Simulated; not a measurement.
# Ag(110) / 1 layer Au(110) / Ag(110): resistance against film thickness, part 2 of 3

Aim: what a thin film of another metal adds to the resistance, first Ag(110) / 1 layer Au(110) / Ag(110).

unnamed code; plane-wave DFT, LDA, PAW files; ballistic transport by layer matching (Landauer), zero bias; PAW set soft_1.

So far. Step 2 (With 1 layer): The lead's potential steps by 0.6 meV from period to period, small in itself. The program estimates the junction's conductance to 4.8 % from the k-mesh, 0 % from the leads' distance from neutral and 0 % from their steps.

### 3. With 3 layers, film layers 3

The stack now holds 3 film layers; the k-mesh follows the cell, and the energies span -0.27 to 0.27 eV.

System of this step: Ag(110) / 3 layers Au(110) / Ag(110). The cell holds 16 atoms: 13 Ag and 3 Au. Its edges and angles: a = 2.889 Å, b = 4.086 Å, c = 23.090 Å, α = 90.0°, β = 90.0°, γ = 90.0°. It derives from Ag and Au. Regions: lead, 13 atoms (13 Ag); films, 3 atoms (3 Au). The structure is stacked along c, and the current runs across the ab planes.

input.yaml

```yaml
crystal:
  lattice:
    - [2.8893797293, 0.0, 0.0]
    - [0.0, 4.0862, 0.0]
    - [0.0, 0.0, 23.0897902739]
  atoms:
    - { symbol: Ag, position: [0.0, 0.0, 0.0312841704] }
    - { symbol: Ag, position: [0.5, 0.5, 0.0938525111] }
    - { symbol: Ag, position: [0.0, 0.0, 0.1564208518] }
    - { symbol: Ag, position: [0.5, 0.5, 0.2189891925] }
    - { symbol: Ag, position: [0.0, 0.0, 0.2815575332] }
    - { symbol: Ag, position: [0.5, 0.5, 0.3441258739] }
    - { symbol: Au, position: [0.0, 0.0, 0.4065119727] }
    - { symbol: Au, position: [0.5, 0.5, 0.4687158296] }
    - { symbol: Au, position: [0.0, 0.0, 0.5309196866] }
    - { symbol: Ag, position: [0.5, 0.5, 0.5933057854] }
    - { symbol: Ag, position: [0.0, 0.0, 0.6558741261] }
    - { symbol: Ag, position: [0.5, 0.5, 0.7184424668] }
    - { symbol: Ag, position: [0.0, 0.0, 0.7810108075] }
    - { symbol: Ag, position: [0.5, 0.5, 0.8435791482] }
    - { symbol: Ag, position: [0.0, 0.0, 0.9061474889] }
    - { symbol: Ag, position: [0.5, 0.5, 0.9687158296] }
kpoints:
  mp_grid: { grid: [13, 9, 2] }
hamiltonian:
  xc: lda
  pseudopotentials: { kind: paw, paw: { folder: soft_1 }, xc_functional: pbe }
scf:
  occupations: { method: fermi_dirac, width: 0.1 }
output:
  transmission:
    leads: [[0, 1]]
    kmesh: [26, 18]
    e_range: [-0.27, 0.27]
    de: 0.036
  write_potential: true
  write_density: true
  volumetric_format: npy
```

Command:

```
$ dft run input.yaml --threads 4 --pin off --max-ram 8192MiB --backend cpu --events-out ev --progress --plain --runs-dir out
```

Numbers of over 12 decimals in the logs are rounded to 6 here.

Output:

```text
[...]
Crystal: 16 atoms, lattice volume = 272.612 Å³
Basis set: ecut = 420 eV, 5337 PW (Γ)
Bands: 183, of which v1, the nominal top of the filled ones, is band 152 counted from 1 (151 counted from 0)
Symmetry: 8 space group operations
[...]
k-points: 70 of 234
[...]
--- Transmission ---
  basis      : 101 plane waves across, 30 finite elements along
  points     : 140, standing for a mesh of 26 x 18
[...]
filled         : 10.4 meV over the level at which it is neutral
    channels       : 1.386752e0 a spin
[...]
slowest decay  : 0.0699 /Å at (0.0769, 0.5000)
  junction   : crystal 0 to crystal 0, -0.70 to 20.95 Å
    transmission   : 1.248436e0 a spin
[...]
resistance     : 1.2275e-4 Ω µm² beyond half of each lead's own
[key lines of the parts left out:]
SCF converged after 14 iterations
Free energy (F): -135555.678646 eV
Fermi energy:    17.483954 eV
```

Wall time 6.9 min (4 threads of Arm Neoverse N1, shared host); peak memory 2.6 GiB; 27 min of CPU time.

Numbers from this step:

* free energy: -135555.6786 eV
* energy at zero smearing: -135555.6087 eV
* Fermi energy: 17.48 eV
* step of the lead's potential: 2.1 meV
* ballistic conductance of the lead: 9.06e14 S/m²
* estimated errors of the lead's conductance: 0, 4.8, 0.1 % (band edges, k-mesh, distance from neutral)
* lead conductance per cell: 1.381 G₀
* conductance of the junction: 8.16e14 S/m²
* junction conductance per cell: 1.243 G₀
* estimated errors of the junction's conductance: 0, 0, 4.9, 0.1, 0.1 % (energy step, band edges, k-mesh, leads' steps, distance from neutral)
* area resistance that the stack adds (contact term taken off, spin by spin): 0.1227 fΩ m²

Per spin. The transmission, zone mean by energy, zero at the Fermi level:

| energy (eV) | transmission, zone mean |
| --- | --- |
| -0.270 | 1.22 |
| -0.234 | 1.23 |
| -0.198 | 1.23 |
| -0.162 | 1.22 |
| -0.126 | 1.23 |
| -0.090 | 1.22 |
| -0.054 | 1.23 |
| -0.018 | 1.24 |
| 0.018 | 1.25 |
| 0.054 | 1.25 |
| 0.090 | 1.23 |
| 0.126 | 1.24 |
| 0.162 | 1.25 |
| 0.198 | 1.26 |
| 0.234 | 1.27 |
| 0.270 | 1.29 |

The conductance of the junction is 8.2e14 S/m², 4.5 % under the 8.5e14 S/m² of the last finished run, within the error estimates, leads' steps apart, of 4.8 and 4.9 %.

### 4. With 5 layers, k-mesh 13×9×1, film layers 5

The stack now holds 5 film layers; the k-mesh follows the cell, and the energies span -0.27 to 0.27 eV.

System of this step: Ag(110) / 5 layers Au(110) / Ag(110). The cell holds 18 atoms: 13 Ag and 5 Au. Its edges and angles: a = 2.889 Å, b = 4.086 Å, c = 25.962 Å, α = 90.0°, β = 90.0°, γ = 90.0°. It derives from Ag and Au. Regions: lead, 13 atoms (13 Ag); films, 5 atoms (5 Au). The structure is stacked along c, and the current runs across the ab planes.

input.yaml, the sections that differ from step 3:

```yaml
crystal:
  lattice:
    - [2.8893797293, 0.0, 0.0]
    - [0.0, 4.0862, 0.0]
    - [0.0, 0.0, 25.9623382963]
  atoms:
    - { symbol: Ag, position: [0.0, 0.0, 0.0278227995] }
    - { symbol: Ag, position: [0.5, 0.5, 0.0834683984] }
    - { symbol: Ag, position: [0.0, 0.0, 0.1391139974] }
    - { symbol: Ag, position: [0.5, 0.5, 0.1947595963] }
    - { symbol: Ag, position: [0.0, 0.0, 0.2504051953] }
    - { symbol: Ag, position: [0.5, 0.5, 0.3060507942] }
    - { symbol: Au, position: [0.0, 0.0, 0.3615343151] }
    - { symbol: Au, position: [0.5, 0.5, 0.4168557578] }
    - { symbol: Au, position: [0.0, 0.0, 0.4721772005] }
    - { symbol: Au, position: [0.5, 0.5, 0.5274986433] }
    - { symbol: Au, position: [0.0, 0.0, 0.582820086] }
    - { symbol: Ag, position: [0.5, 0.5, 0.6383036068] }
    - { symbol: Ag, position: [0.0, 0.0, 0.6939492058] }
    - { symbol: Ag, position: [0.5, 0.5, 0.7495948047] }
    - { symbol: Ag, position: [0.0, 0.0, 0.8052404037] }
    - { symbol: Ag, position: [0.5, 0.5, 0.8608860026] }
    - { symbol: Ag, position: [0.0, 0.0, 0.9165316016] }
    - { symbol: Ag, position: [0.5, 0.5, 0.9721772005] }
kpoints:
  mp_grid: { grid: [13, 9, 1] }
# hamiltonian, scf, output: as in step 3
```

Output:

```text
[...]
Crystal: 18 atoms, lattice volume = 306.527 Å³
Basis set: ecut = 420 eV, 5983 PW (Γ)
Bands: 206, of which v1, the nominal top of the filled ones, is band 171 counted from 1 (170 counted from 0)
Symmetry: 8 space group operations
[...]
k-points: 35 of 117
[...]
--- Transmission ---
  basis      : 101 plane waves across, 33 finite elements along
  points     : 140, standing for a mesh of 26 x 18
[...]
filled         : 37.4 meV over the level at which it is neutral
    channels       : 1.386752e0 a spin
[...]
slowest decay  : 0.0788 /Å at (0.0769, 0.5000)
  junction   : crystal 0 to crystal 0, -0.70 to 23.82 Å
    transmission   : 1.265034e0 a spin
[...]
resistance     : 1.0869e-4 Ω µm² beyond half of each lead's own
[key lines of the parts left out:]
SCF converged after 14 iterations
Free energy (F): -161288.505662 eV
Fermi energy:    17.829851 eV
```

The job ended after 6.5 min (4 threads; peak memory 2.2 GiB; 25 min of CPU time).

Numbers from this step:

- free energy: -161288.5057 eV
- energy at zero smearing: -161288.4347 eV
- Fermi energy: 17.83 eV
- step of the lead's potential: 1.7 meV
- ballistic conductance of the lead: 9.08e14 S/m²
- estimated errors of the lead's conductance: 0, 4.8, 0.3 % (band edges, k-mesh, distance from neutral)
- lead conductance per cell: 1.384 G₀
- conductance of the junction: 8.26e14 S/m²
- junction conductance per cell: 1.259 G₀
- estimated errors of the junction's conductance: 0, 0, 4.4, 0.1, 0.4 % (energy step, band edges, k-mesh, leads' steps, distance from neutral)
- area resistance that the stack adds (contact term taken off, spin by spin): 0.1087 fΩ m²

Per spin. Transmission, zone mean against energy, zero at the Fermi level:

| energy (eV) | transmission, zone mean |
| --- | --- |
| -0.270 | 1.24 |
| -0.234 | 1.23 |
| -0.198 | 1.23 |
| -0.162 | 1.23 |
| -0.126 | 1.24 |
| -0.090 | 1.24 |
| -0.054 | 1.25 |
| -0.018 | 1.26 |
| 0.018 | 1.27 |
| 0.054 | 1.26 |
| 0.090 | 1.25 |
| 0.126 | 1.27 |
| 0.162 | 1.27 |
| 0.198 | 1.29 |
| 0.234 | 1.31 |
| 0.270 | 1.31 |

The conductance of the junction is 8.3e14 S/m², 1.3 % over the 8.2e14 S/m² of the last finished run, within the error estimates, leads' steps apart, of 4.9 and 4.4 %.

### 5. With 7 layers, k-mesh 13×9×1, film layers 7

The stack now holds 7 film layers; the k-mesh follows the cell, and the energies span -0.27 to 0.27 eV.

System of this step: Ag(110) / 7 layers Au(110) / Ag(110). The cell holds 20 atoms: 13 Ag and 7 Au. Cell: a = 2.889 Å, b = 4.086 Å, c = 28.835 Å, α = 90.0°, β = 90.0°, γ = 90.0°. It derives from Ag and Au. Regions: lead, 13 atoms (13 Ag); films, 7 atoms (7 Au). The structure is stacked along c, and the current runs across the ab planes.

input.yaml, the sections that differ from step 4:

```yaml
crystal:
  lattice:
    - [2.8893797293, 0.0, 0.0]
    - [0.0, 4.0862, 0.0]
    - [0.0, 0.0, 28.8348863187]
  atoms:
    - { symbol: Ag, position: [0.0, 0.0, 0.0250510761] }
    - { symbol: Ag, position: [0.5, 0.5, 0.0751532284] }
    - { symbol: Ag, position: [0.0, 0.0, 0.1252553806] }
    - { symbol: Ag, position: [0.5, 0.5, 0.1753575329] }
    - { symbol: Ag, position: [0.0, 0.0, 0.2254596852] }
    - { symbol: Ag, position: [0.5, 0.5, 0.2755618374] }
    - { symbol: Au, position: [0.0, 0.0, 0.3255180579] }
    - { symbol: Au, position: [0.5, 0.5, 0.3753283465] }
    - { symbol: Au, position: [0.0, 0.0, 0.4251386352] }
    - { symbol: Au, position: [0.5, 0.5, 0.4749489239] }
    - { symbol: Au, position: [0.0, 0.0, 0.5247592125] }
    - { symbol: Au, position: [0.5, 0.5, 0.5745695012] }
    - { symbol: Au, position: [0.0, 0.0, 0.6243797899] }
    - { symbol: Ag, position: [0.5, 0.5, 0.6743360103] }
    - { symbol: Ag, position: [0.0, 0.0, 0.7244381626] }
    - { symbol: Ag, position: [0.5, 0.5, 0.7745403148] }
    - { symbol: Ag, position: [0.0, 0.0, 0.8246424671] }
    - { symbol: Ag, position: [0.5, 0.5, 0.8747446194] }
    - { symbol: Ag, position: [0.0, 0.0, 0.9248467716] }
    - { symbol: Ag, position: [0.5, 0.5, 0.9749489239] }
# kpoints, hamiltonian, scf, output: as in step 4
```

Output:

```text
[...]
Crystal: 20 atoms, lattice volume = 340.441 Å³
Basis set: ecut = 420 eV, 6673 PW (Γ)
Bands: 228, of which v1, the nominal top of the filled ones, is band 190 counted from 1 (189 counted from 0)
Symmetry: 8 space group operations
[...]
k-points: 35 of 117
[...]
--- Transmission ---
  basis      : 101 plane waves across, 39 finite elements along
  points     : 140, standing for a mesh of 26 x 18
[...]
filled         : 12.7 meV under the level at which it is neutral
    channels       : 1.382479e0 a spin
[...]
slowest decay  : 0.0611 /Å at (0.0769, 0.5000)
  junction   : crystal 0 to crystal 0, -0.70 to 26.69 Å
    transmission   : 1.270227e0 a spin
[...]
resistance     : 1.0038e-4 Ω µm² beyond half of each lead's own
[key lines of the parts left out:]
SCF converged after 14 iterations
Free energy (F): -187021.195761 eV
Fermi energy:    18.029252 eV
```

Run time: 7.6 min. Hardware: 4 threads; peak memory 2.7 GiB; 29 min of CPU time.

Numbers from this step:

* free energy: -187021.1958 eV
* energy at zero smearing: -187021.1090 eV
* Fermi energy: 18.03 eV
* step of the lead's potential: 0.5 meV
* ballistic conductance of the lead: 9.04e14 S/m²
* estimated errors of the lead's conductance: 0, 4.8, 0.2 % (band edges, k-mesh, distance from neutral)
* lead conductance per cell: 1.377 G₀
* conductance of the junction: 8.29e14 S/m²
* junction conductance per cell: 1.263 G₀
* estimated errors of the junction's conductance: 0, 0, 4.8, 0, 0.2 % (energy step, band edges, k-mesh, leads' steps, distance from neutral)
* area resistance that the stack adds (contact term taken off, spin by spin): 0.1004 fΩ m²

Per spin. Transmission, zone mean against energy, zero at the Fermi level:

| energy (eV) | transmission, zone mean |
| --- | --- |
| -0.270 | 1.22 |
| -0.234 | 1.23 |
| -0.198 | 1.24 |
| -0.162 | 1.24 |
| -0.126 | 1.23 |
| -0.090 | 1.24 |
| -0.054 | 1.25 |
| -0.018 | 1.26 |
| 0.018 | 1.27 |
| 0.054 | 1.27 |
| 0.090 | 1.27 |
| 0.126 | 1.27 |
| 0.162 | 1.27 |
| 0.198 | 1.28 |
| 0.234 | 1.28 |
| 0.270 | 1.31 |

The conductance of the junction is 8.3e14 S/m², 0.26 % over the 8.3e14 S/m² of the last finished run, within the error estimates, leads' steps apart, of 4.4 and 4.8 %.

### 6. With 9 layers, k-mesh 13×9×1, film layers 9

The stack now holds 9 film layers; the k-mesh follows the cell, and the energies span -0.27 to 0.27 eV.

System of this step: Ag(110) / 9 layers Au(110) / Ag(110). The cell holds 22 atoms: 13 Ag and 9 Au. Cell: a = 2.889 Å, b = 4.086 Å, c = 31.707 Å, α = 90.0°, β = 90.0°, γ = 90.0°. It derives from Ag and Au. Regions: lead, 13 atoms (13 Ag); films, 9 atoms (9 Au). The structure is stacked along c, and the current runs across the ab planes.

input.yaml, the sections that differ from step 5:

```yaml
crystal:
  lattice:
    - [2.8893797293, 0.0, 0.0]
    - [0.0, 4.0862, 0.0]
    - [0.0, 0.0, 31.7074343411]
  atoms:
    - { symbol: Ag, position: [0.0, 0.0, 0.0227815636] }
    - { symbol: Ag, position: [0.5, 0.5, 0.0683446908] }
    - { symbol: Ag, position: [0.0, 0.0, 0.113907818] }
    - { symbol: Ag, position: [0.5, 0.5, 0.1594709453] }
    - { symbol: Ag, position: [0.0, 0.0, 0.2050340725] }
    - { symbol: Ag, position: [0.5, 0.5, 0.2505971997] }
    - { symbol: Au, position: [0.0, 0.0, 0.2960276159] }
    - { symbol: Au, position: [0.5, 0.5, 0.341325321] }
    - { symbol: Au, position: [0.0, 0.0, 0.3866230261] }
    - { symbol: Au, position: [0.5, 0.5, 0.4319207313] }
    - { symbol: Au, position: [0.0, 0.0, 0.4772184364] }
    - { symbol: Au, position: [0.5, 0.5, 0.5225161415] }
    - { symbol: Au, position: [0.0, 0.0, 0.5678138466] }
    - { symbol: Au, position: [0.5, 0.5, 0.6131115518] }
    - { symbol: Au, position: [0.0, 0.0, 0.6584092569] }
    - { symbol: Ag, position: [0.5, 0.5, 0.7038396731] }
    - { symbol: Ag, position: [0.0, 0.0, 0.7494028003] }
    - { symbol: Ag, position: [0.5, 0.5, 0.7949659275] }
    - { symbol: Ag, position: [0.0, 0.0, 0.8405290547] }
    - { symbol: Ag, position: [0.5, 0.5, 0.886092182] }
    - { symbol: Ag, position: [0.0, 0.0, 0.9316553092] }
    - { symbol: Ag, position: [0.5, 0.5, 0.9772184364] }
# kpoints, hamiltonian, scf, output: as in step 5
```

Output:

```text
[...]
Crystal: 22 atoms, lattice volume = 374.356 Å³
Basis set: ecut = 420 eV, 7305 PW (Γ)
Bands: 251, of which v1, the nominal top of the filled ones, is band 209 counted from 1 (208 counted from 0)
Symmetry: 8 space group operations
[...]
k-points: 35 of 117
[...]
--- Transmission ---
  basis      : 101 plane waves across, 40 finite elements along
  points     : 140, standing for a mesh of 26 x 18
[...]
filled         : 18.8 meV over the level at which it is neutral
    channels       : 1.386752e0 a spin
[...]
slowest decay  : 0.0730 /Å at (0.0769, 0.5000)
  junction   : crystal 0 to crystal 0, -0.70 to 29.57 Å
    transmission   : 1.272594e0 a spin
[...]
resistance     : 9.8460e-5 Ω µm² beyond half of each lead's own
[key lines of the parts left out:]
SCF converged after 15 iterations
Free energy (F): -212754.026520 eV
Fermi energy:    18.268543 eV
```

The job ended after 8.6 min (4 threads; peak memory 3.2 GiB).

This step gave:

```yaml
free_energy: -212754.0265 eV
energy_at_zero_smearing: -212753.9363 eV
fermi_energy: 18.27 eV
step_of_the_lead_s_potential: 0.4 meV
ballistic_conductance_of_the_lead: 9.07e14 S/m²
lead_conductance_per_cell: 1.382 G₀
conductance_of_the_junction: 8.33e14 S/m²
junction_conductance_per_cell: 1.269 G₀
estimated_errors_of_the_junction_s_conductance: 0, 0, 4.9, 0, 0.1 % (energy step, band edges, k-mesh, leads' steps, distance from neutral)
area_resistance_that_the_stack_adds_contact_term_taken_off_spin_by_spin: 0.09846 fΩ m²
```

Per spin. Table of transmission, zone mean by energy, zero at the Fermi level:

| energy (eV) | transmission, zone mean |
| --- | --- |
| -0.270 | 1.23 |
| -0.234 | 1.24 |
| -0.198 | 1.24 |
| -0.162 | 1.24 |
| -0.126 | 1.25 |
| -0.090 | 1.26 |
| -0.054 | 1.26 |
| -0.018 | 1.27 |
| 0.018 | 1.27 |
| 0.054 | 1.27 |
| 0.090 | 1.27 |
| 0.126 | 1.28 |
| 0.162 | 1.29 |
| 0.198 | 1.28 |
| 0.234 | 1.31 |
| 0.270 | 1.32 |

The conductance of the junction is 8.3e14 S/m², 0.47 % over the 8.3e14 S/m² of the last finished run, within the error estimates, leads' steps apart, of 4.8 and 4.9 %.

(Continued in part 3 of 3.)

[Logs are printed without paths, hosts, clocks, repeated set-up lines and the standing remarks that a program may print on its own settings, such as how far it seeks lower states.]

[Hosts, paths, dates, database ids (printed as entryN), source tags and the programs' standing remarks are cut or masked in the printed files.]
